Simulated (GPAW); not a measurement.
# Screening of a field by 1T-BiSI monolayer, part 2 of 2

Aim: the dipole that a field along the normal induces in 1T-BiSI monolayer.

GPAW 26.7.0; GPAW, PAW setups; layer in a repeated cell with vacuum, relaxation of atoms and in-plane cell (the session's first sound run).

So far. Step 4 (Field on): The dipole is now -0.126 e Å, against -0.035 in the run without a field. Step 5 (In a field): The dipole is now -0.0806 e Å, against -0.035 in the run without a field.

**8. In a field**

Level of this step: GPAW, PAW setups; slab in vacuum (GPAW).

Input file run.py:

```python
import json
import numpy as np
from ase import Atoms
from gpaw import GPAW, PW
from gpaw.external import ConstantElectricField

slab = Atoms(
    ['I', 'Bi', 'S'],
    positions=[
        [2.09468, 1.20936, 8.00000],
        [-0.00000, -0.00000, 10.18494],
        [-0.00000, 2.41872, 11.52005]],
    cell=[[4.18935, -0.0, 0.0], [-2.09468, 3.62808, 0.0], [0.0, 0.0, 19.52]],
    pbc=[True, True, False])

slab.calc = GPAW(mode=PW(400), xc='PBE', kpts={'size': (9, 9, 1), 'gamma': True},
                 occupations={'name': 'fermi-dirac', 'width': 0.05}, nbands='160%',
                 convergence={'density': 1e-05}, maxiter=200,
                 poissonsolver={'dipolelayer': 'xy'},
                 external=ConstantElectricField(0.1, [0, 0, 1]),
                 symmetry={'tolerance': 1e-3}, txt='slab.txt')
result = {}
energy = slab.get_potential_energy()
fermi = slab.calc.get_fermi_level()
v = slab.calc.get_electrostatic_potential().mean((0, 1)) - fermi
n = slab.calc.get_pseudo_density().mean((0, 1))
L = slab.cell[2, 2]
z = np.arange(len(v)) * L / len(v)
low, high = slab.positions[:, 2].min(), slab.positions[:, 2].max()
below, above = np.interp([low - 5.8, high + 5.8], z, v)
slopes = [np.interp(x, z, np.gradient(v, z)) for x in (low - 5.8, high + 5.8)]
eps = np.array([[slab.calc.get_eigenvalues(k, s) for k in range(len(slab.calc.get_ibz_k_points()))]
                for s in range(slab.calc.get_number_of_spins())]) - fermi
top, bottom = eps[eps < 0].max(), eps[eps > 0].min()
dipole = slab.get_dipole_moment()[2]
print(f'energy {energy:.4f} eV, Fermi level {fermi:.4f} eV, dipole {dipole:.5f} e A')
print(f'potential 5.8 A off the faces, from the Fermi level: lower {below:.4f} eV, upper {above:.4f} eV')
print(f'slope of the potential there: lower {slopes[0]:.5f}, upper {slopes[1]:.5f} eV/A')
print(f'nearest levels on the mesh: {top:.4f} and {bottom:.4f} eV')
print('magnetic moment', round(slab.get_magnetic_moment(), 3))
result.update(energy=energy, fermi=fermi, dipole=dipole, below=below, above=above, slopes=slopes, edges=[top, bottom],
              z=z.tolist(), v=v.tolist(), n=n.tolist(), positions=slab.positions.tolist(),
              forces=slab.get_forces(apply_constraint=False).tolist(), moments=slab.get_magnetic_moments().tolist())
json.dump(result, open('result.json', 'w'))
```

Launch:

```bash
OMP_NUM_THREADS=1 OPENBLAS_NUM_THREADS=1 python run.py
```

What it wrote:

```text
energy -11.4143 eV, Fermi level -2.0413 eV, dipole 0.01099 e A
potential 5.8 A off the faces, from the Fermi level: lower 5.3996 eV, upper 5.2688 eV
slope of the potential there: lower -0.00007, upper 0.00001 eV/A
nearest levels on the mesh: -1.0086 and 0.9150 eV
magnetic moment 0.0
```

The job ended after 42 s (1 thread of Intel Xeon Platinum 8488C (Sapphire Rapids), shared host; peak memory 0.34 GiB).

The dipole is now 0.0110 e Å, against -0.035 in the run without a field.

**9. In a field**

run.py: that of step 8 with these lines changed.

```diff
@@ -19,3 +19,3 @@
                  poissonsolver={'dipolelayer': 'xy'},
-                 external=ConstantElectricField(0.1, [0, 0, 1]),
+                 external=ConstantElectricField(0.2, [0, 0, 1]),
                  symmetry={'tolerance': 1e-3}, txt='slab.txt')
```

What it wrote:

```text
energy -11.4177 eV, Fermi level -2.0493 eV, dipole 0.05678 e A
potential 5.8 A off the faces, from the Fermi level: lower 5.6843 eV, upper 5.0084 eV
slope of the potential there: lower -0.00020, upper -0.00012 eV/A
nearest levels on the mesh: -1.0036 and 0.9102 eV
magnetic moment 0.0
```

The job ended after 44 s (1 thread; peak memory 0.34 GiB).

The dipole is now 0.0568 e Å, against -0.035 in the run without a field.

**10. Field on**

run.py: that of step 9 with these lines changed.

```diff
@@ -19,3 +19,3 @@
                  poissonsolver={'dipolelayer': 'xy'},
-                 external=ConstantElectricField(0.2, [0, 0, 1]),
+                 external=ConstantElectricField(0.3, [0, 0, 1]),
                  symmetry={'tolerance': 1e-3}, txt='slab.txt')
```

What it wrote:

```text
energy -11.4257 eV, Fermi level -2.0548 eV, dipole 0.10260 e A
potential 5.8 A off the faces, from the Fermi level: lower 5.9673 eV, upper 4.7460 eV
slope of the potential there: lower -0.00034, upper -0.00025 eV/A
nearest levels on the mesh: -1.0017 and 0.9020 eV
magnetic moment 0.0
```

Wall time 42 s (1 thread); peak memory 0.34 GiB.

The dipole is now 0.103 e Å, against -0.035 in the run without a field.

**11. The series**

The members are put on one axis.

This step: induced dipole against applied field (GPAW 26.7.0).

Dipole along the normal against field:

| field (V/Å) | dipole along the normal (e·Å) |
| --- | --- |
| -0.200 | -0.126 |
| -0.100 | -0.0806 |
| -0.050 | -0.0577 |
| 0.000 | -0.0347 |
| 0.050 | -0.0119 |
| 0.100 | 0.0110 |
| 0.200 | 0.0568 |
| 0.300 | 0.103 |

**12. Results**

```yaml
work_function_upper_and_lower_face_fermi_level_placed_in_the_gap_by_the_smearing: 5.524 and 5.109 eV
ionisation_energy_from_the_upper_face_highest_filled_level_on_the_mesh: 6.54 eV
electron_affinity_from_the_upper_face_lowest_empty_kohn_sham_level_on_the_mesh: 4.61 eV
dipole_along_the_normal: -0.0347 e Å
induced_dipole_per_field: 0.458 e Å per V/Å
out_of_plane_polarisability_per_area_alpha_eps_0_a: 5.45 Å
```

In words: The field induces 0.458 e Å per V/Å, a polarisable thickness α/(ε0 A) of 5.45 Å beside 3.52 Å between the outermost nuclei. A perfect conductor would give the distance between its two image planes; a dielectric of thickness t gives t(1 - 1/ε). The two faces differ by 0.41 eV, the step that the slab's dipole makes (e p/(ε0 A) gives 0.41 eV), so the dipole layer is needed. The levels nearest the Fermi level on the mesh lie 1.93 eV apart, so the slab is gapped there: the smearing puts the Fermi level inside the gap, and from either face the ionisation energy is the work function plus 1.0 eV. Both are Kohn-Sham levels on the mesh, and semilocal gaps are too small, so the affinity tends to come out too large and the ionisation energy too small. The induced dipole is linear in the field over this range. With elements this heavy, spin-orbit coupling can move band edges by tenths of an eV. The relaxation of atoms and cell ran in a fully periodic cell without the dipole layer, so the atoms of this polar layer felt a small spurious field. The layer's cell and atoms come from the relaxation; spin-orbit coupling and temperature are left out.

[Logs are printed without paths, hosts, clocks, repeated set-up lines and the standing remarks that a program may print on its own settings, such as how far it seeks lower states.]

[Hosts, paths, dates, database ids (printed as entryN), source tags and the programs' standing remarks are cut or masked in the printed files.]
